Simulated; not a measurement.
# Quasiparticle gap of TeMoS (1T monolayer (Janus)), part 2 of 2

Wanted: the fundamental gap of TeMoS (1T monolayer (Janus)) with a many-body correction, and what it costs.

PBE, then G0W0 on it, plane waves, PAW. Known limits of the many-body steps: not at the basis limit; coarse mesh for a sheet; no spin-orbit coupling.

So far. Step 2 (The PBE band structure): The gap is indirect, with the least direct gap 0.16 eV higher. Step 3 (The quasiparticle correction): The gap on the mesh goes from 0.46 eV to 0.61 eV, a correction of +0.15 eV. Between the two edge states, bare exchange in place of the xc potential would open the gap by 2.54 eV, and correlation takes back 2.39 eV. The start differs from the 0.27 eV found before because this mesh misses an edge.

**3. The quasiparticle correction (continued)**

Level of this step: G0W0 on PBE, plane waves, PAW; PAW set soft_1.

Limits: finite bands, cutoff and mesh; coarse mesh for a sheet; no spin-orbit coupling. v1 is the top filled band, c1 the lowest empty one. Levels before and after the correction, in eV, zero at the valence-band top of each column:

|  | conduction bottom | valence top |
| --- | --- | --- |
| Kohn-Sham | 0.46 | 0.00 |
| G0W0 | 0.61 | 0.00 |

|  | level | occupation | energy (eV) |
| --- | --- | --- | --- |
| Kohn-Sham | (0.167 0.167 0) v2 | 2 | -1.890 |
| Kohn-Sham | (0.167 0.167 0) v1 | 2 | -0.557 |
| Kohn-Sham | (0.167 0.167 0) c1 | 0 | 0.458 |
| Kohn-Sham | (0.167 0.167 0) c2 | 0 | 1.321 |
| Kohn-Sham | (0.333 0.333 0) v2 | 2 | -3.136 |
| Kohn-Sham | (0.333 0.333 0) v1 | 2 | 0.000 |
| Kohn-Sham | (0.333 0.333 0) c1 | 0 | 0.618 |
| Kohn-Sham | (0.333 0.333 0) c2 | 0 | 0.846 |
| G0W0 | (0.167 0.167 0) v2 | 2 | -2.135 |
| G0W0 | (0.167 0.167 0) v1 | 2 | -0.588 |
| G0W0 | (0.167 0.167 0) c1 | 0 | 0.608 |
| G0W0 | (0.167 0.167 0) c2 | 0 | 1.443 |
| G0W0 | (0.333 0.333 0) v2 | 2 | -3.419 |
| G0W0 | (0.333 0.333 0) v1 | 2 | 0.000 |
| G0W0 | (0.333 0.333 0) c1 | 0 | 0.790 |
| G0W0 | (0.333 0.333 0) c2 | 0 | 1.091 |

The parts of the quasiparticle energy at the two band edges (eV; QP = start + Σx + Σc − Vxc):

```csv
run,edge,start,Σx,Σc,Vxc,Z,QP
G0W0,valence top,-4.78,-16.76,-0.73,-17.61,0.64,-4.66
G0W0,conduction bottom,-4.32,-14.77,-3.12,-18.17,0.63,-4.05
```

**4. What spin-orbit coupling does to the gap**

The many-body steps leave out spin-orbit coupling, so its effect is taken from a two-component run, with twice the bands.

This step: DFT, PBE with spin-orbit coupling, plane waves, PAW; PAW set soft_1.

Contents of input.yaml:

```yaml
crystal:
  lattice:
    - [3.3210968775, 0.0, 0.0]
    - [-1.6605484387, 2.8761542643, 0.0]
    - [0.0, 0.0, 30.2]
  atoms:
    - { symbol: Mo, position: [0.0, 0.0, 0.5091389458] }
    - { symbol: S, position: [0.3333333333, 0.6666666667, 0.557704859] }
    - { symbol: Te, position: [0.6666666667, 0.3333333333, 0.442295141] }
  periodic: [true, true, false]
kpoints:
  mp_grid: { grid: [9, 9, 1] }
  band_path:
    path:
      - [0, 0, 0]
      - [0.5, 0, 0]
      - [0.3333333333333, 0.3333333333333, 0]
      - [0, 0, 0]
    npoints: 10
hamiltonian:
  xc: pbe
  pseudopotentials: { kind: paw_fr, paw: { folder: soft_1 } }
scf:
  occupations: { method: fermi_dirac, width: 0.02 }
  n_extra_bands: 10
magnetization:
  noncollinear: true
  spin_orbit: true
output:
  eigenvalues: true
```

Started as:

```sh
$ dft run input.yaml --threads 4 --pin off --max-ram 17510MiB --backend cpu --events-out ev --progress --plain --runs-dir out
```

Numbers of over 12 decimals in the logs are rounded to 6 here.

Output:

```text
[...]
non-collinear run that drives no moment, with spin-orbit: no starting moment large enough to seed its density (crystal.atoms[].spin), no starting occupations that ask for one, no magnetisation constraint and no magnetic field, so the semilocal B_xc is pinned to zero
Crystal: 3 atoms, lattice volume = 288.470 Å³
Basis set: ecut = 420 eV, 5741 PW (Γ)
Bands: 46, of which v1, the nominal top of the filled ones, is band 36 counted from 1 (35 counted from 0)
Symmetry: 6 space group operations + 6 with time reversal
[...]
k-points: 12 of 81 (time reversal used)
Projection manifold: j_resolved (fully-relativistic pseudo-atomic orbitals)
[...]
SCF iter   1: F=—  HF=-12844.269252 eV  |F-HF|=—  |Δ(HF+E_count)|=         —  Δρ=3.12e-2  dr2=5.76e0  dr2_m=0.00e0 (ungated)  ethr=3.10e-3  |M|=0.00e0 ∫|m|=0.00e0 μB  |m|>n=0.0e0 m-floor=0.0e0 τ_xc=0.0e0  β_m=1.00  ⟨swp⟩=19.0  Hψ=4773  notcnv=0
[...]
spin=Noncollinear: LDOS preconditioning applied to the charge; magnetization (m_x, m_y, m_z) channels mix plain (no charge-response kernel on spin).
SCF iter   2: F=—  HF=-12844.595404 eV  |F-HF|=—  |Δ(HF+E_count)|=   3.26e-1  Δρ=4.00e-2  dr2=1.24e1  dr2_m=0.00e0 (ungated)  ethr=3.10e-3  |M|=0.00e0 ∫|m|=0.00e0 μB  |m|>n=0.0e0 m-floor=0.0e0 τ_xc=0.0e0  β_m=0.62  ⟨swp⟩=5.2  Hψ=1628  notcnv=0  defer=38
[...]
SCF iter  11: F=-12843.112226 eV  HF=-12843.112226 eV  |F-HF|=9.19e-10  |Δ(HF+E_count)|=   2.03e-8  Δρ=8.42e-7  dr2=1.41e-9  dr2_m=0.00e0 (ungated)  ethr=2.78e-10  |M|=0.00e0 ∫|m|=0.00e0 μB  |m|>n=0.0e0 m-floor=0.0e0 τ_xc=0.0e0  ⟨swp⟩=20.8  Hψ=2858  notcnv=0
SCF 1 converged in 11 iterations: F = -12843.112226 eV  dr2 = 1.41e-9
[...]
SCF converged after 11 iterations
Magnetization: |M| = 0.0000 μB,  M = (+0.0000, +0.0000, +0.0000) μB
Absolute magnetization: 0.0000 μB (∫|m|)
  site 0: m = (+0.0000, +0.0000, +0.0000) μB, |m| = 0.0000 μB  (R = 1.00 Å)
  site 1: m = (+0.0000, +0.0000, +0.0000) μB, |m| = 0.0000 μB  (R = 1.00 Å)
  site 2: m = (+0.0000, +0.0000, +0.0000) μB, |m| = 0.0000 μB  (R = 1.15 Å)
Free energy (F): -12843.112226 eV
[...]
Internal energy: -12843.112208 eV  (E = F + TS)
E sigma→0 (E₀):  -12843.112217 eV
Entropy (-TS):   -0.000018 eV (-0.006 meV/atom)
Fermi energy:    -4.613172 eV
[...]
--- Band table (eV; the first three rows and the last of 12) ---
  k-point 0: bands = [... 32 lower, -5.3243, -5.3243, -5.1115, -5.1115, -3.6397, -3.6397, -3.2680, -3.2680, ... 6 higher]
  k-point 1: bands = [... 32 lower, -5.5448, -5.5079, -5.2098, -5.1872, -3.7781, -3.7460, -3.2488, -3.2236, ... 6 higher]
  k-point 2: bands = [... 32 lower, -5.7299, -5.6889, -5.5033, -5.4987, -4.2242, -4.2230, -3.2989, -3.2691, ... 6 higher]
  k-point 11: bands = [... 32 lower, -7.8991, -7.8939, -4.8276, -4.7346, -4.2160, -4.1291, -3.9138, -3.9092, ... 6 higher]
  ° read free of the cell's end (the report's vacuum.weakly_bound_levels)
```

Elapsed: 33 s, on 4 threads of Arm Neoverse V1, shared host; peak memory 1.3 GiB; 2.1 min of CPU time.

Numbers from this step:

```yaml
filled_bands: 36
gap: 0.2168 eV
valence_top_at: K
conduction_bottom_at: k = (0.267, 0.267, 0.000)
least_direct_gap: 0.3804 eV
cell_height: 30.2 Å
thickness_between_outer_atoms: 3.485 Å
ionisation_potential_top_face: 5.403 eV
electron_affinity_top_face: 5.187 eV
```

The gap stands −0.06 eV against PBE.

With spin-orbit coupling the PBE gap goes from 0.274 eV to 0.217 eV, a change of −0.057 eV, read at the same corners and edge points and on the mesh. Added to the G0W0 gap, 0.608 eV, it gives 0.551 eV.

**5. What came out**

```json
{"PBE gap": "0.27 eV, indirect", "G0W0 gap on the mesh": "0.61 eV, from k = (0.333, 0.333, 0.000) to k = (0.167, 0.167, 0.000)", "with the spin-orbit change": "0.55 eV", "GW settings": "6×6×1 mesh, 559 empty bands, screening to 90 eV, PAW set soft_1 files", "known limits": "not at the basis limit; coarse mesh for a sheet"}
```

What this shows: The starting gap on the GW mesh lies 0.18 eV above that of the first step, which used other files or more points, so the gap over the zone is lower by roughly that much. The correction moves the gap on the mesh from 0.46 eV to 0.61 eV (+0.15 eV): the valence edge shifts by +0.13 eV and the conduction edge by +0.28 eV on the run's own scale; in a sheet such absolute shifts are far from their band limit. Z is 0.64 and 0.63 at the edges, low enough that weight is lost to satellites. The GW step took 7.6 min, about 107 times the 4.2 s of the PBE step. The run is at finite bands, cutoff and mesh; with a second rung (277 bands and 54 eV gave 0.58 eV, 577 bands and 90 eV 0.61 eV), a line in one over the bands estimates the limit at 0.63 eV on this mesh. The mesh in the plane is coarse for a sheet; gap and any exciton binding can still move on denser ones.

[Paths, hosts, dates, memory and timing lines, banners, echoed tables and standing remarks are left out of the program output.]

[Logs are printed without paths, hosts, clocks, repeated set-up lines and the standing remarks that a program may print on its own settings, such as how far it seeks lower states.]

[Runs of the session that timed out or met a known fault of the program may be left out.]

[Cells called generated may have been cut or substituted from an entry of the Crystallography Open Database or the Materials Project.]

[Hosts, paths, dates, database ids (printed as entryN), source tags and the programs' standing remarks are cut or masked in the printed files.]
